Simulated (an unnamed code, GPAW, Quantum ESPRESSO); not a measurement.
**The valence band of Na2S as photoemission sees it**

Wanted: projected DOS of Na2S, weighted into photoemission and X-ray emission spectra, at several levels of theory.

Method: DFT, PBE, plane-wave PAW, default files, scalar-relativistic, in the first sound run; inputs show where later runs differ, in the unnamed code, Quantum ESPRESSO 7.5 and GPAW 26.7.0.

Most raw output is cut from this account.

The database entry behind the starting cell differs from later determinations by our own check (about 0.15 % long), so it need not match the best structure at ambient conditions.

## (1) The structure

It takes space group Fm-3m (No. 225, cubic). The conventional cell has a = 6.547 Å, b = 6.547 Å, c = 6.547 Å, α = 90.00°, β = 90.00°, γ = 90.00°. Nearest to S lie 8 Na at 2.83 Å. Nearest to Na lie 4 S at 2.83 Å. Farther neighbours and most contacts between anions are not listed.

## (2) The base run

The base run gives the projected DOS, from which the spectra are built. The DOS is taken on a denser mesh than the density.

Contents of input.yaml:

```yaml
crystal:
  lattice:
    - [0.0, 3.2735, 3.2735]
    - [3.2735, 0.0, 3.2735]
    - [3.2735, 3.2735, 0.0]
  atoms:
    - { symbol: S, position: [0.0, 0.0, 0.0] }
    - { symbol: Na, position: [0.75, 0.75, 0.75] }
    - { symbol: Na, position: [0.25, 0.25, 0.25] }
kpoints:
  mp_grid: { grid: [8, 8, 8] }
  band_path:
    path:
      - [[0.0, 0.0, 0.0], [0.5, 0.0, 0.5], [0.625, 0.25, 0.625]]
      - [[0.375, 0.375, 0.75], [0.0, 0.0, 0.0], [0.5, 0.5, 0.5], [0.5, 0.25, 0.75], [0.5, 0.0, 0.5]]
    npoints: 15
scf:
  occupations: { method: fermi_dirac, width: 0.02 }
  n_extra_bands: 10
hamiltonian:
  xc: pbe
  pseudopotentials: { kind: paw }
output:
  forces: true
  stress: true
  dos:
    projected: true
    de: 0.05
    e_range: [-28, 12]
    nscf_kmesh: { grid: [12, 12, 12] }
  fatbands: true
```

The run is started by

```bash
$ dft run input.yaml --threads 2 --pin off --max-ram 6144MiB --backend cpu --events-out ev --progress --plain --runs-dir out
```

The job ended after 6.8 s (2 threads of Arm Neoverse V1, shared host; peak memory 0.32 GiB; 13 s of CPU time).

Numbers from this step:

```yaml
free_energy: -3878.1424 eV
fermi_energy: 3.284 eV
symmetry_operations: 48
pressure: 0.2768 GPa
gap_on_the_k_mesh: 2.479 eV
zero_of_energy: valence-band maximum
share_of_occupied_states_in_no_projected_shell: 0.0043 of the occupied states in the window
gap_on_the_path: 2.479 eV
least_direct_gap_on_the_path: 2.479 eV
valence_top_on_path: 0 eV
```

The electronic bands at the labelled points (eV, zero at the valence-band maximum; v1 is the highest filled band, c1 the lowest empty one):

```
          point      v4     v3     v2     v1    c1    c2
              Γ  -10.13   0.00   0.00   0.00  2.48  7.71
0.47 of the way   -9.99  -0.90  -0.22  -0.22  3.97  6.79
              X   -9.82  -1.46  -0.46  -0.46  3.84  5.99
0.47 of the way   -9.82  -1.41  -0.59  -0.43  4.03  6.14
              U   -9.82  -1.22  -0.92  -0.35  4.54  6.40
      jump to K   -9.82  -1.22  -0.92  -0.35  4.54  6.40
0.47 of the way   -9.96  -1.14  -0.43  -0.07  4.54  6.64
              Γ  -10.13   0.00   0.00   0.00  2.48  7.71
0.47 of the way  -10.03  -0.92  -0.06  -0.06  3.71  7.09
              L   -9.89  -1.64  -0.13  -0.13  4.78  6.44
0.53 of the way   -9.85  -1.38  -0.66  -0.29  5.30  5.80
              W   -9.82  -1.01  -1.01  -0.58  4.81  7.20
0.47 of the way   -9.82  -1.32  -0.66  -0.53  4.29  6.39
              X   -9.82  -1.46  -0.46  -0.46  3.84  5.99
```

Of the projections kept (S s, S p, Na s, not projected), the largest for each band there; the rest of the weight can lie on other orbitals:

```
point        v4        v3        v2        v1                  c1                  c2
    Γ  S s 0.71  S p 0.99  S p 0.99  S p 0.99           Na s 0.71  not projected 1.00
    X  S s 0.99  S p 0.74  S p 0.97  S p 0.97  not projected 1.00           Na s 0.93
    U  S s 0.98  S p 0.79  S p 0.87  S p 0.98  not projected 0.99           Na s 0.80
    K  S s 0.98  S p 0.79  S p 0.87  S p 0.98  not projected 0.99           Na s 0.80
    Γ  S s 0.71  S p 0.99  S p 0.99  S p 0.99           Na s 0.71  not projected 1.00
    L  S s 0.87  S p 0.71  S p 0.98  S p 0.98           Na s 0.85           Na s 0.57
```

The DOS has structure finer than the step of the table below, so its rows give means over 2 eV, whole bins alone (the curve runs from -23.8 to 11.9 eV). Peaks (eV: height): total -22.3: 92.6, -9.9: 12.8; S 3p -1.3: 4.62, -0.2: 7.13; S 3s -9.9: 11.9; Na 3s -9.9: 0.827, -1.3: 1.24, 6.3: 2.01, 7.2: 1.85; Na 3p* 7.3: 2.71, 7.8: 2.66, 9.5: 2.41, 10.8: 2.23.

* holds the states left over by the projection beside any projected weight of its own. DOS against E, zero at the valence-band maximum; means over each step; values in states/eV/cell:

```
E (eV)   total     S 3p     S 3s    Na 3s   Na 3p*  Na 2p
   -22    6.00  0.00559  0.00128  0.00411        0   5.99
   -20       0        0        0        0        0      0
   -18       0        0        0        0        0      0
   -16       0        0        0        0        0      0
   -14       0        0        0        0        0      0
   -12       0        0        0        0        0      0
   -10    1.00   1.1e-4    0.889    0.106  0.00478      0
    -8       0        0        0        0        0      0
    -6       0        0        0        0        0      0
    -4       0        0        0        0        0      0
    -2   0.897    0.686   0.0102    0.194  0.00766      0
     0    2.10     1.99  0.00561   0.0700   0.0399      0
     2  0.0104   9.1e-4  0.00259  0.00683   9.7e-5      0
     4   0.756   0.0860   0.0578    0.307    0.305      0
     6    1.24   0.0792   0.0234    0.671    0.464      0
     8    2.20    0.100  0.00533    0.464     1.63      0
    10    1.60   0.0130   9.9e-4   0.0247     1.56      0
```

Sums over each group's atoms; a table of it gives point samples, which can step over narrow peaks. The DOS of the group by E, zero at the valence-band maximum; values in states/eV:

```
E (eV)  S1: S 3p  S1: S 3s  Na2: Na 3s  Na2: Na 2p
   -23         0         0           0           0
   -22   0.00146    2.4e-5      6.8e-4           0
   -21         0         0           0           0
   -20         0         0           0           0
   -19         0         0           0           0
   -18         0         0           0           0
   -17         0         0           0           0
   -16         0         0           0           0
   -15         0         0           0           0
   -14         0         0           0           0
   -13         0         0           0           0
   -12         0         0           0           0
   -11         0         0           0           0
   -10    5.6e-4      4.48       0.535           0
    -9         0         0           0           0
    -8         0         0           0           0
    -7         0         0           0           0
    -6         0         0           0           0
    -5         0         0           0           0
    -4         0         0           0           0
    -3         0         0           0           0
    -2         0         0           0           0
    -1      1.45    0.0282       0.286           0
     0      2.55    7.1e-4     0.00584           0
     1         0         0           0           0
     2         0         0           0           0
     3   0.00948    0.0186      0.0508           0
     4    0.0765    0.0575       0.238           0
     5     0.143    0.0753       0.650           0
     6    0.0972    0.0316       0.733           0
     7     0.112    0.0138       0.985           0
     8    0.0822   0.00382       0.227           0
     9    0.0142    4.3e-4      0.0198           0
    10   0.00587    5.5e-4      0.0105           0
    11   0.00955   0.00241      0.0282           0
```

Simulated valence spectra by photon energy, shown to 13 eV, since a deeper line would dwarf them at some energies; the 100 % can be that line's tail at the edge; this run's widths, added to any smearing of the DOS itself: Gaussian 0.15 eV, Lorentzian 0.1 eV plus 0.03 an eV of depth. Intensity against binding energy, zero at the valence-band maximum; values in % of the maximum within 13 eV:

```
binding energy (eV)  21.2 eV  60 eV  1486.7 eV  8047.8 eV  9251.7 eV
                 -1    0.791   1.15      0.553      0.152      0.139
                  0     39.2   39.4       22.7       4.86       4.27
                  1     27.8   29.0       18.0       5.16       4.74
                  2     1.78   2.30       1.26      0.386      0.358
                  3    0.376  0.925      0.397      0.166      0.159
                  4    0.170  0.789      0.311      0.169      0.165
                  5   0.0978  0.810      0.335      0.218      0.215
                  6   0.0637  0.907      0.435      0.325      0.322
                  7   0.0448   1.10      0.682      0.569      0.567
                  8   0.0333   1.56       1.42       1.30       1.30
                  9        -   3.83       5.87       5.75       5.75
                 10        -   41.1       82.7       82.6       82.6
                 11        -   3.27       3.93       3.76       3.75
                 12        -   2.27       1.28       1.07       1.06
```

Maxima picked by a test of local sharpness, so broad peaks and shoulders can be missing; peaks within 0.45 eV of a curve's cut are left out. Valence peaks, by row:

```
photon energy (eV)  binding energy (eV)  height (% of the maximum within 13 eV)  main shell  its share (%)
              21.2                1.276                                   53.28        S 3p          97.56
              21.2               0.2759                                     100        S 3p          99.81
                60                22.23                                    1207       Na 2p          99.98
                60                9.876                                   49.35        S 3s          95.91
                60                1.276                                    55.2        S 3p          93.47
                60               0.2759                                     100        S 3p          99.05
              1487                22.23                                   162.5       Na 2p          99.86
              1487                9.876                                     100        S 3s          98.86
              1487                1.276                                   34.62        S 3p          86.44
              1487               0.2759                                   58.07        S 3p          98.96
              8048                22.23                                   21.23       Na 2p           99.3
              8048                9.876                                     100        S 3s          99.32
              8048                1.276                                   10.01        S 3p          62.39
              8048               0.2759                                   12.45        S 3p          96.28
              9252                22.23                                   18.03       Na 2p          99.19
              9252                9.876                                     100        S 3s          99.34
              9252                1.276                                   9.182        S 3p          59.56
              9252               0.2759                                   10.96        S 3p          95.83
```

The intensity has structure finer than the step of the table below, so its rows give means over 0.5 eV, whole bins alone (the curve runs from -23.8 to 1.45 eV). Peaks (eV: height): S K-beta -0.35: 99.9; S L2,3 -9.85: 98.3.

Shapes are the site's partial DOS without matrix elements, which overweights lines from ligand s bands. The intensity by emission energy less the core level's binding energy, zero at the valence-band maximum; means over each step; values in % of the unpolarised maximum:

```
emission energy less the core level's binding energy (eV)  S K-beta  S L2,3
                                                    -23.5    0.0713  0.0315
                                                    -23.0     0.114  0.0468
                                                    -22.5     0.188  0.0934
                                                    -22.0     0.191  0.0929
                                                    -21.5     0.120  0.0524
                                                    -21.0    0.0802  0.0428
                                                    -20.5    0.0648  0.0424
                                                    -20.0    0.0589  0.0447
                                                    -19.5    0.0569  0.0484
                                                    -19.0    0.0570  0.0532
                                                    -18.5    0.0582  0.0591
                                                    -18.0    0.0602  0.0663
                                                    -17.5    0.0628  0.0751
                                                    -17.0    0.0659  0.0859
                                                    -16.5    0.0695  0.0993
                                                    -16.0    0.0736   0.116
                                                    -15.5    0.0783   0.138
                                                    -15.0    0.0836   0.166
                                                    -14.5    0.0894   0.204
                                                    -14.0    0.0960   0.257
                                                    -13.5     0.103   0.334
                                                    -13.0     0.112   0.451
                                                    -12.5     0.121   0.643
                                                    -12.0     0.132   0.992
                                                    -11.5     0.145    1.73
                                                    -11.0     0.160    3.84
                                                    -10.5     0.177    15.6
                                                    -10.0     0.199    77.1
                                                     -9.5     0.220    37.4
                                                     -9.0     0.245    6.23
                                                     -8.5     0.277    2.35
                                                     -8.0     0.316    1.24
                                                     -7.5     0.364   0.767
                                                     -7.0     0.424   0.522
                                                     -6.5     0.500   0.378
                                                     -6.0     0.600   0.287
                                                     -5.5     0.734   0.225
                                                     -5.0     0.918   0.182
                                                     -4.5      1.18   0.150
                                                     -4.0      1.58   0.127
                                                     -3.5      2.24   0.109
                                                     -3.0      3.45  0.0964
                                                     -2.5      6.12  0.0901
                                                     -2.0      14.6   0.111
                                                     -1.5      41.3   0.876
                                                     -1.0      63.7    1.31
                                                     -0.5      91.1   0.530
                                                      0.0      68.1   0.127
                                                      0.5      20.7  0.0496
                                                      1.0      7.97  0.0412
```

Window up to 11.9 eV. Shell moments, by row:

```
element  shell  occupied states an atom  centre of occupied part (eV)  rms width of occupied part (eV)  centre up to the window's top (eV)  rms width up to the window's top (eV)
      S     3s                    1.811                        -9.755                            1.251                              -8.409                                  4.424
      S     3p                    5.357                       -0.6623                            1.086                            0.002415                                   2.35
     Na     3s                   0.3743                        -3.875                            4.415                               4.243                                  4.689
     Na     2p                    5.989                        -22.23                          0.03497                              -22.23                                0.03497
     Na    3p*                  0.05235                        -1.378                            2.721                               8.783                                  2.319
```

The broadened DOS, unweighted empty DOS by E, zero at the valence-band maximum; read off at these points:

```
E (eV)  broadened DOS, unweighted empty DOS (states/eV/cell)
 2.000                                                1.2e-4
 2.250                                               0.00198
 2.500                                                0.0143
 2.750                                                0.0431
 3.000                                                0.0812
 3.250                                                 0.124
 3.500                                                 0.186
 3.750                                                 0.320
 4.000                                                 0.631
 4.250                                                  1.02
 4.500                                                  1.32
 4.750                                                  1.53
 4.849                                                  1.55
 5.000                                                  1.45
 5.250                                                 0.941
 5.500                                                 0.452
 5.750                                                 0.656
 6.000                                                  1.37
 6.250                                                  1.98
 6.349                                                  2.04
 6.500                                                  1.85
 6.750                                                  1.53
 7.000                                                  2.30
 7.250                                                  3.29
 7.349                                                  3.33
 7.500                                                  3.04
 7.750                                                  2.61
 8.000                                                  2.28
 8.250                                                  1.69
 8.500                                                  1.30
 8.750                                                  1.14
 9.000                                                  1.27
 9.250                                                  1.72
 9.449                                                  1.99
 9.500                                                  1.97
 9.750                                                  1.58
10.000                                                  1.15
10.250                                                  1.17
10.500                                                  1.52
10.750                                                  1.89
10.949                                                  2.01
11.000                                                  2.00
11.250                                                  1.80
```

The spectra weight each projected shell by its atomic cross section (Dirac–Hartree–Slater) and angular factor, for unpolarised light with the analyser at 60° from the beam. Broadening, on top of any smearing of the DOS itself: a Gaussian of 0.15 eV and a Lorentzian of 0.1 eV plus 0.03 times the binding energy (full widths), Fermi edge at 300 K. Curves are cut 10 eV under the photon energy, above any shell that the free atom's threshold puts out of reach, or at the lower edge of the window: 8.8 eV at 21.2 eV, 23.8 eV at 60 eV, 23.8 eV at 1486.7 eV, 23.8 eV at 8047.8 eV and 23.8 eV at 9251.7 eV. A star in tables and legends marks shells that hold the states left over by the projection (0.4 % of the filled ones), a stand-in for orbitals that the files don't project on. Dipole terms alone, which is rough above 3 keV; no background, satellites or final-state effects.

How the area divides among the shells (%):

```
shell  21.2 eV  60 eV  1486.7 eV  8047.8 eV  9251.7 eV
 S 3s      0.0    2.2       22.4       65.6       68.8
 S 3p     99.0    5.8       16.4       10.0        9.2
Na 3s      0.9    0.1        0.8        1.6        1.6
Na 2p      0.0   91.9       60.4       22.9       20.4
```

Cross sections used, in Mb an electron:

```
shell  21.2 eV  60 eV  1486.7 eV  8047.8 eV  9251.7 eV
 S 3s        -   0.19     9.8e-4     1.5e-5     1.0e-5
 S 3p      1.1   0.18     2.5e-4     8.4e-7     5.0e-7
Na 3s    0.098  0.028     8.5e-5     8.8e-7     5.8e-7
Na 2p        -    1.3     4.4e-4     9.0e-7     5.2e-7
```

At this level the gap is 2.48 eV on the path.

[end of part 1 of 2]

[Logs are printed without paths, hosts, clocks, repeated set-up lines and the standing remarks that a program may print on its own settings, such as how far it seeks lower states.]

[Hosts, paths, dates, database ids (printed as entryN), source tags and the programs' standing remarks are cut or masked in the printed files.]

[Maps of the electrostatic potential energy from the unnamed code leave out the sawtooth potential of an applied field or a dipole correction, so their vacuum need not be flat; work functions include it.]

[Peak lists hold at most the 14 tallest peaks of each spectrum; further lines can be left out.]
